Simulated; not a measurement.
# Simulated STM of Ag(110)-(1x2)-Sb surface alloy, part 2 of 3

Aim: Tersoff-Hamann images and vacuum spectra of Ag(110)-(1x2)-Sb surface alloy.

Plane-wave DFT, LDA, built-in PAW (the session's first sound run).

So far, work function, upper face (eV): step 2 (relaxing the slab) 4.58.

## Step 3: Images and spectra

This step: plane-wave DFT, LDA, built-in PAW; Tersoff-Hamann images.

In the Tersoff-Hamann model the current follows the density of the states between the Fermi level and the bias, at the tip's place. That density is a faint tail, so the mesh is dense, empty bands are added and converged tightly, and narrow windows give the spectrum.

input.yaml

```yaml
crystal:
  lattice:
    - [8.18, 0.0, 0.0]
    - [0.0, 2.8920667351, 0.0]
    - [0.0, 0.0, 23.0841334701]
  atoms:
    - { symbol: Ag, position: [0.0, 0.0, 0.3682182834] }
    - { symbol: Ag, position: [0.5, 0.0, 0.3682182834] }
    - { symbol: Ag, position: [0.25, 0.5, 0.4308601568] }
    - { symbol: Ag, position: [0.75, 0.5, 0.4308601568] }
    - { symbol: Ag, position: [0.0, 0.0, 0.4876616282] }
    - { symbol: Ag, position: [0.5, 0.0, 0.4896658081] }
    - { symbol: Ag, position: [0.2480796295, 0.5, 0.5517699538] }
    - { symbol: Ag, position: [0.7519203705, 0.5, 0.5517699538] }
    - { symbol: Ag, position: [0.0, 0.0, 0.6052416353] }
    - { symbol: Sb, position: [0.5, 0.0, 0.6139603101] }
kpoints:
  mp_grid: { grid: [8, 20, 1] }
hamiltonian:
  xc: lda
scf:
  occupations: { method: fermi_dirac, width: 0.05 }
  convergence: { dr2_threshold: 1.0e-09 }
  n_extra_bands: 22
efield:
  axis: 3
  dipole_correction: true
  ramp_position: 0.97
  ramp_width: 0.06
output:
  band_densities:
    - { e_range: [-0.3, 0] }
    - { e_range: [-1.0, 0] }
    - { e_range: [-2.0, 0] }
    - { e_range: [0, 0.3] }
    - { e_range: [0, 1.0] }
    - { e_range: [0, 2.0] }
    - { e_range: [-2.0, -1.8] }
    - { e_range: [-1.8, -1.6] }
    - { e_range: [-1.6, -1.4] }
    - { e_range: [-1.4, -1.2] }
    - { e_range: [-1.2, -1.0] }
    - { e_range: [-1.0, -0.8] }
    - { e_range: [-0.8, -0.6] }
    - { e_range: [-0.6, -0.4] }
    - { e_range: [-0.4, -0.2] }
    - { e_range: [-0.2, 0.0] }
    - { e_range: [0.0, 0.2] }
    - { e_range: [0.2, 0.4] }
    - { e_range: [0.4, 0.6] }
    - { e_range: [0.6, 0.8] }
    - { e_range: [0.8, 1.0] }
    - { e_range: [1.0, 1.2] }
    - { e_range: [1.2, 1.4] }
    - { e_range: [1.4, 1.6] }
    - { e_range: [1.6, 1.8] }
    - { e_range: [1.8, 2.0] }
  band_residual_tolerance: 0.0001
  dos: { projected: true, e_range: [-5, 4] }
  write_potential: true
  write_density: true
  volumetric_format: npy
```

The run is started by

```
$ dft run input.yaml --threads 4 --pin off --max-ram 6144MiB --backend cpu --events-out ev --progress --plain --runs-dir out
```

Numbers of over 12 decimals in the logs are rounded to 6 here.

Log:

```text
[...]
Crystal: 10 atoms, lattice volume = 546.104 Å³
Basis set: ecut = 420 eV, 10683 PW (Γ)
Bands: 115, of which v1, the nominal top of the filled ones, is band 93 counted from 1 (92 counted from 0)
Symmetry: 4 space group operations
[...]
k-points: 55 of 160
[...]
SCF iter   1: F=—  HF=-73455.608257 eV  |F-HF|=—  |Δ(HF+E_count)|=         —  Δρ=6.90e-3  dr2=2.23e-1  ethr=1.77e-3  p=-0.009 e·Å  D=-2.85e-3 V/Å  ΔV_dip=0.07 eV  dr2_dipole=6.53e-4  V_vac-E_F(+/−)=4.59/4.52 eV  ⟨swp⟩=7.6  Hψ=27245  notcnv=0  defer=384
[...]
SCF iter  10: F=-73455.554230 eV  HF=-73455.554230 eV  |F-HF|=3.64e-10  |Δ(HF+E_count)|=   2.55e-9  Δρ=2.14e-7  dr2=3.70e-10  ethr=1.00e-12  p=0.015 e·Å  D=4.83e-3 V/Å  ΔV_dip=-0.11 eV  dr2_dipole=2.29e-11  V_vac-E_F(+/−)=4.53/4.64 eV  ⟨swp⟩=21.6  Hψ=31338  notcnv=0
SCF 1 converged in 10 iterations: F = -73455.554230 eV  dr2 = 3.70e-10
[...]
SCF converged after 10 iterations
Free energy (F): -73455.554230 eV
[...]
Internal energy: -73455.522388 eV  (E = F + TS)
E sigma→0 (E₀):  -73455.538309 eV
Entropy (-TS):   -0.031842 eV (-3.184 meV/atom)
Fermi energy:    2.266065 eV
Dipole field:    D = 0.004836 V/Å  (p = 0.014594 e·Å, saw-weighted, corrected)
Work function:   Φ+ = 4.5285 eV   Φ− = 4.6401 eV
[...]
--- Band table (eV; the first three rows and the last of 55) ---
  k-point 0: bands = [... 89 lower, -0.5907, -0.4751, -0.0716, 0.0335, 1.3184, 1.9894, 3.0255, 3.6604, ... 18 higher]
  k-point 1: bands = [... 89 lower, -0.5280, -0.5150, 0.0661, 0.1570, 1.3628, 2.1057, 3.0706, 3.7221, ... 18 higher]
  k-point 2: bands = [... 89 lower, -0.4863, -0.3918, 0.3633, 0.4381, 1.4932, 2.4174, 3.2019, 3.9016, ... 18 higher]
  k-point 54: bands = [... 89 lower, 2.1296, 2.1867, 2.5058, 3.2603, 3.3184, 3.6521, 4.6224, 5.1960, ... 18 higher]
--- Band densities, each state counted as filled ---
  window                                       electrons  max residual (eV)  cut levels
  e_range: [-0.3, 0]                            1.125000             3.8e-6           0
  e_range: [-1, 0]                              3.325000             3.8e-6           0
  e_range: [-2, 0]                              6.025000             3.8e-6           0
  e_range: [0, 0.3]                             0.812500             2.5e-5           0
  e_range: [0, 1]                               3.150000             3.5e-5           0
  e_range: [0, 2]                               6.575000             3.5e-5           0
  e_range: [-2, -1.8]                           0.537500             1.7e-6           0
  e_range: [-1.8, -1.6]                         0.525000             1.7e-6           0
  e_range: [-1.6, -1.4]                         0.575000             1.7e-6           0
  e_range: [-1.4, -1.2]                         0.625000             1.6e-6           0
  e_range: [-1.2, -1]                           0.437500             1.5e-6           0
  e_range: [-1, -0.8]                           0.500000             1.8e-6           0
  e_range: [-0.8, -0.6]                         0.962500             2.0e-6           0
  e_range: [-0.6, -0.4]                         0.525000             1.7e-6           0
  e_range: [-0.4, -0.2]                         0.562500             2.5e-6           0
  e_range: [-0.2, 0]                            0.775000             3.8e-6           0
  e_range: [0, 0.2]                             0.675000             2.5e-5           0
  e_range: [0.2, 0.4]                           0.487500             2.5e-5           0
  e_range: [0.4, 0.6]                           0.700000             3.2e-5           0
  e_range: [0.6, 0.8]                           0.500000             3.2e-5           0
  e_range: [0.8, 1]                             0.787500             3.5e-5           0
  e_range: [1, 1.2]                             0.450000             2.9e-5           0
  e_range: [1.2, 1.4]                           0.800000             3.4e-5           0
  e_range: [1.4, 1.6]                           0.725000             2.6e-5           0
  e_range: [1.6, 1.8]                           0.787500             2.1e-5           0
  e_range: [1.8, 2]                             0.662500             2.7e-5           0
```

Wall time 2.7 min (4 threads of Arm Neoverse V2, shared host); peak memory 3.8 GiB.

The column dr2 measures how far the density is from self-consistency, as an energy; F and HF (Harris–Foulkes) agree once it is small.

Numbers from this step:

```yaml
energy_at_zero_smearing: -73455.5383 eV
work_function_upper_face: 4.528 eV
work_function_lower_face: 4.640 eV
dipole_along_the_normal: 0.01459 e·Å
decay_constant_at_minus_0p3_v: 1.217 Å⁻¹
decay_constant_at_minus_1_v: 1.257 Å⁻¹
decay_constant_at_minus_2_v: 1.276 Å⁻¹
decay_constant_at_plus_0p3_v: 1.161 Å⁻¹
decay_constant_at_plus_1_v: 1.081 Å⁻¹
decay_constant_at_plus_2_v: 1.006 Å⁻¹
step_between_the_vacuum_levels: -0.1116 eV
```

Tip height over the top atom over a1 and a2. Constant current at the density 6.347e-05 e/Å^3, sample bias +0.3 V.

Ten even steps from '0' (2.69 Å) to '9' (3.35 Å):
```
332210002357899999875320001223
332210001356899999865310001223
332210001356889998865310001223
332210001346789998764310001223
332210001346789998764310001223
322210001246788988764210001222
322110001245788888754210001122
222110000245678887654200001122
222110000235678887653200001122
222110000235678887653200001122
222110000235678887653200001122
222110000245678887654200001122
322110001245788888754210001122
322210001246788988764210001222
332210001346789998764310001223
332210001346789998764310001223
332210001356889998865310001223
332210001356899999865310001223
332210002357899999875320001223
332210002357899999875320001223
```
Columns: a1 from 0 to 0.967; rows upwards: a2 from 0 to 0.95.

Tip height over the top atom over a1 and a2. Constant current at the density 1.974e-06 e/Å^3, sample bias +0.3 V.

Ten even steps from '_' (4.31 Å) to '@' (4.74 Å):
```
______________..::==++##%%@@@@@@@@@@%%##++==::..____________
______________..::==++##%%@@@@@@@@@@%%##++==::..____________
______________..::==++##%%@@@@@@@@@@%%##++==::..____________
______________..::==++##%%@@@@@@@@@@%%##++==::..____________
______________..::==++##%%@@@@@@@@@@%%##++==::..____________
______________..::==++**%%%%@@@@@@%%%%**++==::..____________
______________..::--++**##%%@@@@@@%%##**++--::..____________
______________..::--++**##%%@@@@@@%%##**++--::..____________
______________..::--++**##%%@@@@@@%%##**++--::..____________
______________..::--++**##%%@@@@@@%%##**++--::..____________
______________..::--++**##%%@@@@@@%%##**++--::..____________
______________..::--++**##%%@@@@@@%%##**++--::..____________
______________..::--++**##%%@@@@@@%%##**++--::..____________
______________..::==++**%%%%@@@@@@%%%%**++==::..____________
______________..::==++##%%@@@@@@@@@@%%##++==::..____________
______________..::==++##%%@@@@@@@@@@%%##++==::..____________
______________..::==++##%%@@@@@@@@@@%%##++==::..____________
______________..::==++##%%@@@@@@@@@@%%##++==::..____________
______________..::==++##%%@@@@@@@@@@%%##++==::..____________
______________..::==++##%%@@@@@@@@@@%%##++==::..____________
```
Columns: a1 from 0 to 0.967; rows upwards: a2 from 0 to 0.95.

Tip height over the top atom over a1 and a2. Constant current at the density 4.317e-05 e/Å^3, sample bias +2 V.

Ten even steps from '0' (4.28 Å) to '9' (4.73 Å):
```
999876532111111111111123567899
999876532111111111111123567899
999876532110111111101123567899
999876532100011111000123567899
999876432100001110000123467899
999876432100000000000123467899
999876432100000000000123467899
999876432100000000000123467899
999876432100000000000123467899
999876432000000000000023467899
999876432100000000000123467899
999876432100000000000123467899
999876432100000000000123467899
999876432100000000000123467899
999876432100001110000123467899
999876532100011111000123567899
999876532110111111101123567899
999876532111111111111123567899
999876532111111111111123567899
999876532111111111111123567899
```
Columns: a1 from 0 to 0.967; rows upwards: a2 from 0 to 0.95.

Tip height over the top atom over a1 and a2. Constant current at the density 7.057e-05 e/Å^3, sample bias -0.3 V.

Values in Å, 12 rows by 16 columns, each cell a mean:
```
2.74 2.69 2.59 2.58 2.79 3.07 3.28 3.40 3.43 3.36 3.20 2.94 2.67 2.56 2.64 2.72
2.74 2.68 2.59 2.56 2.76 3.05 3.26 3.38 3.40 3.34 3.17 2.92 2.65 2.55 2.63 2.72
2.73 2.68 2.58 2.54 2.73 3.01 3.23 3.35 3.37 3.30 3.14 2.88 2.61 2.54 2.62 2.71
2.72 2.67 2.56 2.51 2.68 2.96 3.18 3.30 3.32 3.25 3.09 2.83 2.57 2.52 2.61 2.70
2.72 2.66 2.56 2.49 2.64 2.91 3.14 3.26 3.29 3.21 3.04 2.78 2.54 2.51 2.61 2.70
2.71 2.66 2.55 2.48 2.62 2.89 3.11 3.24 3.27 3.19 3.02 2.76 2.53 2.50 2.61 2.69
2.72 2.66 2.55 2.49 2.63 2.90 3.12 3.25 3.28 3.20 3.03 2.77 2.53 2.50 2.61 2.69
2.72 2.67 2.56 2.51 2.66 2.94 3.16 3.28 3.31 3.24 3.07 2.81 2.56 2.51 2.61 2.70
2.73 2.67 2.57 2.53 2.70 2.99 3.20 3.33 3.35 3.28 3.11 2.86 2.60 2.53 2.62 2.71
2.73 2.68 2.58 2.56 2.75 3.04 3.25 3.37 3.39 3.32 3.16 2.91 2.64 2.55 2.63 2.71
2.74 2.68 2.59 2.57 2.78 3.06 3.28 3.39 3.42 3.35 3.19 2.94 2.66 2.56 2.63 2.72
2.74 2.69 2.59 2.58 2.79 3.08 3.29 3.41 3.43 3.36 3.20 2.95 2.67 2.56 2.64 2.72
```
Columns: a1 from 0 to 0.967; rows upwards: a2 from 0 to 0.95.

Density over a1 and a2. Constant height 4.5 Å over the top atom, sample bias -1 V.

Values in units of 1e-6 e/Å³, 12 rows by 16 columns, each cell a mean:
```
 3.3  3.0  2.7  2.7  3.5  5.3  7.6  9.5 10.0  8.7  6.5  4.4  3.0  2.6  2.8  3.2
 3.3  3.0  2.7  2.7  3.5  5.2  7.4  9.3  9.8  8.6  6.4  4.3  3.0  2.6  2.8  3.2
 3.3  3.0  2.6  2.6  3.4  5.1  7.3  9.1  9.5  8.3  6.2  4.2  2.9  2.6  2.8  3.2
 3.2  3.0  2.6  2.6  3.3  4.9  7.0  8.8  9.2  8.1  6.1  4.1  2.9  2.5  2.8  3.1
 3.2  3.0  2.6  2.6  3.3  4.8  6.9  8.6  9.0  7.9  5.9  4.0  2.8  2.5  2.8  3.1
 3.2  3.0  2.6  2.5  3.2  4.8  6.8  8.5  8.9  7.8  5.9  4.0  2.8  2.5  2.7  3.1
 3.2  3.0  2.6  2.6  3.3  4.8  6.9  8.6  9.0  7.9  5.9  4.0  2.8  2.5  2.8  3.1
 3.2  3.0  2.6  2.6  3.3  4.9  7.0  8.7  9.2  8.0  6.0  4.1  2.9  2.5  2.8  3.1
 3.2  3.0  2.6  2.6  3.4  5.0  7.2  9.0  9.4  8.2  6.2  4.2  2.9  2.5  2.8  3.1
 3.3  3.0  2.6  2.7  3.4  5.2  7.4  9.2  9.7  8.5  6.3  4.3  3.0  2.6  2.8  3.2
 3.3  3.0  2.7  2.7  3.5  5.2  7.5  9.4  9.9  8.7  6.5  4.3  3.0  2.6  2.8  3.2
 3.3  3.0  2.7  2.7  3.5  5.3  7.6  9.5 10.0  8.7  6.5  4.4  3.0  2.6  2.8  3.2
```
Columns: a1 from 0 to 0.967; rows upwards: a2 from 0 to 0.95.

Table of local density of states 4 A over the top atom by energy, zero at the Fermi level; values in e/(Å³ eV):

```tsv
energy (eV)	mean over the cell	over Sb (atom 10)	over Ag (atom 9)
-1.90	4.5e-6	8.7e-6	2.5e-6
-1.70	4.3e-6	1.1e-5	1.1e-6
-1.50	5.8e-6	9.5e-6	3.8e-6
-1.30	6.2e-6	7.5e-6	7.8e-6
-1.10	7.8e-6	6.0e-6	1.2e-5
-0.90	1.1e-5	2.3e-5	1.3e-5
-0.70	2.3e-5	5.3e-5	1.6e-5
-0.50	1.3e-5	3.0e-5	9.1e-6
-0.30	1.8e-5	4.1e-5	1.3e-5
-0.10	1.9e-5	4.7e-5	1.0e-5
0.10	2.8e-5	5.6e-5	1.9e-5
0.30	1.5e-5	2.4e-5	1.4e-5
0.50	2.5e-5	5.4e-5	1.8e-5
0.70	2.1e-5	2.8e-5	2.0e-5
0.90	7.3e-5	7.0e-5	1.0e-4
1.10	4.4e-5	4.6e-5	5.9e-5
1.30	1.2e-4	5.0e-5	2.4e-4
1.50	9.9e-5	4.7e-5	2.0e-4
1.70	8.9e-5	5.7e-5	1.6e-4
1.90	7.8e-5	6.6e-5	1.4e-4
```

States from 0 to 0.3 eV. The planar mean of the window's density by height over the top atom:

```tsv
height over the top atom (Å)	planar mean of the window's density (e/Å³)
1.50	0.00148
1.75	9.3e-4
2.00	5.6e-4
2.25	3.3e-4
2.50	1.9e-4
2.75	1.1e-4
3.00	6.3e-5
3.25	3.6e-5
3.50	2.0e-5
3.75	1.1e-5
4.00	6.3e-6
4.25	3.5e-6
4.50	2.0e-6
4.75	1.1e-6
5.00	6.1e-7
5.25	3.4e-7
5.50	1.9e-7
5.75	1.1e-7
6.00	6.0e-8
6.25	3.4e-8
6.50	1.9e-8
6.75	1.0e-8
7.00	5.9e-9
```

Projected DOS per atom over height of the atomic layer and energy from the Fermi level. Layers: Ag2 Ag2 Ag2 Ag2 AgSb from below.

Values in states/eV, 22 rows by 5 columns, each cell a mean:
```
0.10 0.06 0.07 0.10 0.24
0.06 0.07 0.08 0.24 0.21
0.12 0.11 0.11 0.19 0.20
0.15 0.14 0.13 0.16 0.27
0.17 0.17 0.22 0.20 0.39
0.22 0.20 0.18 0.19 0.29
0.28 0.21 0.18 0.20 0.31
0.27 0.15 0.21 0.20 0.49
0.20 0.17 0.16 0.15 0.36
0.24 0.19 0.19 0.17 0.43
0.29 0.21 0.21 0.17 0.52
0.38 0.20 0.26 0.17 0.68
0.25 0.19 0.18 0.17 0.42
0.22 0.22 0.19 0.20 0.48
0.22 0.26 0.20 0.21 0.40
0.28 0.31 0.24 0.30 0.48
2.33 2.10 1.50 0.96 1.04
4.85 3.83 2.62 2.34 2.43
4.52 2.48 2.88 2.32 2.33
4.06 1.95 2.38 2.09 2.32
3.42 3.12 2.71 2.56 1.69
2.94 3.79 2.97 4.37 1.38
```
Columns: height of the atomic layer (Å) from 8.5 to 14.1; rows upwards: energy from the Fermi level (eV) from -4.97 to 3.92.

Band density in the ca plane at fractional y = 0.000, with atoms of Ag and Sb within 0.2 Å of it.

Ten steps, logarithmic in the rise over the least value, from '0' (0.000 Å⁻³) to '9' (0.050 Å⁻³), each cell a mean:
```
01234568743457886433578654321000000000000000
01234555433445555433455554321000000000000000
01234554444444444444444543210000000000000000
01233455554444444444444433210000000000000000
01223445555444444444444332110000000000000000
01233455555444444444444433211000000000000000
11234455554444444444555544321100000000000000
12345555554444444455666666532100000000000000
12345655444455554456776677653210000000000000
12456667644566787557766678754210000000000000
12456689854578999567768778864210000000000000
12456678754567898567767778764210000000000000
12356655544555665456765678753210000000000000
12345555544444444456666776543100000000000000
11234555554444444445555555432100000000000000
01234455555444444444444443221000000000000000
01223445555444444444444332210000000000000000
01223455554444444444444432210000000000000000
01234455544444444444444443210000000000000000
01234554444445444433444554311000000000000000
01234566633456776433466654321000000000000000
01234578743457886433588654321000000000000000
```
Columns run along c (16.0 Å, from fractional 0.26 to 0.96 of the cell), rows up along a (8.2 Å). Atoms in or near the plane, at fractional coordinates: Ag at (0.37, 0.00), Ag at (0.37, 0.50), Ag at (0.49, 0.00), Ag at (0.49, 0.50), Ag at (0.61, 0.00), Sb at (0.61, 0.50).

Band density in the ca plane at fractional y = 0.000, with atoms of Ag and Sb within 0.2 Å of it.

Ten steps, logarithmic in the rise over the least value, from '0' (0.00 Å⁻³) to '9' (0.16 Å⁻³), each cell a mean:
```
12356678753467887534688766431000000000000000
12345555543445655433456665421000000000000000
01234554443444444444445554321000000000000000
01233444444444444444444443210000000000000000
01123344444444444454444432210000000000000000
01123344444444444444444433210000000000000000
01223444444444444445555544321000000000000000
11234554444444444445666665432100000000000000
12345554443444554456776777643100000000000000
12356666643456886456766678753210000000000000
12456689753468999557768768754210000000000000
12356678753467998557767778753210000000000000
12345655543455665456776677653210000000000000
11244554444444444455677776542100000000000000
01234444444444444445566655421100000000000000
01123344444444444444555443211000000000000000
01123344444444444454444432210000000000000000
01223444444444444444444433210000000000000000
01234444444444444444444443211000000000000000
11245554443444544443445554321000000000000000
12345666643456776433577665421000000000000000
12356689853468998534689766431000000000000000
```
Columns run along c (16.0 Å, from fractional 0.26 to 0.96 of the cell), rows up along a (8.2 Å). Atoms in or near the plane, at fractional coordinates: Ag at (0.37, 0.00), Ag at (0.37, 0.50), Ag at (0.49, 0.00), Ag at (0.49, 0.50), Ag at (0.61, 0.00), Sb at (0.61, 0.50).

Band density in the ca plane at fractional y = 0.000, with atoms of Ag and Sb within 0.2 Å of it.

Ten steps, logarithmic in the rise over the least value, from '0' (0.00 Å⁻³) to '9' (0.28 Å⁻³), each cell a mean:
```
11345678754457887544689765421000000000000000
01245666543445665444466655321000000000000000
01234554444444444444445544311000000000000000
01123444444444444444444443210000000000000000
00122334444444444444444432210000000000000000
00122334444444444444444443210000000000000000
01123344444444444445555554321000000000000000
01234454444444444445667765432100000000000000
01234555444445555456777777542100000000000000
11345667644457887456766677653100000000000000
12345589754468998556657767753210000000000000
11345678754457998556757767753200000000000000
01245566544445665456776677643100000000000000
01234555444444444455677776532100000000000000
01123444444444444445566655421000000000000000
00122334444444444444555443211000000000000000
00122334444444444444444433210000000000000000
01123344444444444444444433210000000000000000
01234444444444444444444443210000000000000000
01234555444444554444456554321000000000000000
01345667653456776544578665421000000000000000
12346689854468998544699765421000000000000000
```
Columns run along c (16.0 Å, from fractional 0.26 to 0.96 of the cell), rows up along a (8.2 Å). Atoms in or near the plane, at fractional coordinates: Ag at (0.37, 0.00), Ag at (0.37, 0.50), Ag at (0.49, 0.00), Ag at (0.49, 0.50), Ag at (0.61, 0.00), Sb at (0.61, 0.50).

By hand: a state at energy E under a flat barrier decays with κ = 0.512 √(barrier in eV) Å⁻¹. For the window at +0.3 V the mean barrier is 4.53 − (+0.15) = 4.38 eV, so κ = 1.07 Å⁻¹ for states at the zone centre; the fit gives 1.16 Å⁻¹. It is larger, as for states with momentum along the surface, which decay faster.

Over the biases and setpoints the corrugation runs from 0.19 to 0.97 Å.

[end of part 2 of 3]

[Logs are printed without paths, hosts, clocks, repeated set-up lines and the standing remarks that a program may print on its own settings, such as how far it seeks lower states.]

[Hosts, paths, dates, database ids (printed as entryN), source tags and the programs' standing remarks are cut or masked in the printed files.]
